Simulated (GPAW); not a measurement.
**Screening of a field by 1T-SnBr2 monolayer**

The cell holds 3 atoms: 2 Br and 1 Sn. Its edges and angles: a = 4.395 Å, b = 4.395 Å, c = 21.315 Å, α = 90.0°, β = 90.0°, γ = 120.0°. Vacuum lies along c.

```xyz
3
Lattice="4.3948 0.0000 0.0000 -2.1974 3.8060 0.0000 0.0000 0.0000 21.3148" Properties=species:S:1:pos:R:3
Br    2.1974    1.2687    9.0000
Sn    0.0000    0.0000   10.6574
Br    0.0000    2.5374   12.3148
```

| Quantity | Value |
| --- | --- |
| method | GPAW, PAW setups; slab in vacuum (and 2 further levels or steps) |
| program | GPAW 26.7.0 |
| settings of one run | mode pw, cutoff 400 eV, PBE, k mesh (9, 9), fermi-dirac smearing, smearing width 0.05 eV, nbands 200, dipole on, probe 6.8 Å, vac 9 Å |
| cost | 9 runs, 14 min in all on 1 thread of AMD EPYC 9B14 (Zen 4), shared host (the runs of this entry) |
| notes | The layer’s cell and atoms come from the relaxation; spin-orbit coupling and temperature are left out. |
| work function, upper and lower face (Fermi level placed in the gap by the smearing) | 5.345 and 5.340 eV |
| ionisation energy from the upper face (highest filled level on the mesh) | 6.51 eV |
| electron affinity from the upper face (lowest empty Kohn-Sham level on the mesh) | 4.35 eV |
| dipole along the normal | -6.5e-4 e Å |
| induced dipole per field | 0.439 e Å per V/Å |
| out-of-plane polarisability per area, α/(ε0 A) | 4.75 Å |

The field induces 0.439 e Å per V/Å, a polarisable thickness α/(ε0 A) of 4.75 Å beside 3.31 Å between the outermost nuclei. A perfect conductor would give the distance between its two image planes; a dielectric of thickness t gives t(1 - 1/ε). The levels nearest the Fermi level on the mesh lie 2.16 eV apart, so the slab is gapped there: the smearing puts the Fermi level inside the gap, and from either face the ionisation energy is the work function plus 1.2 eV. Both are Kohn-Sham levels on the mesh, and semilocal gaps are too small, so the affinity tends to come out too large and the ionisation energy too small.

[Logs are printed without paths, hosts, clocks, repeated set-up lines and the standing remarks that a program may print on its own settings, such as how far it seeks lower states.]

[Hosts, paths, dates, database ids (printed as entryN), source tags and the programs' standing remarks are cut or masked in the printed files.]
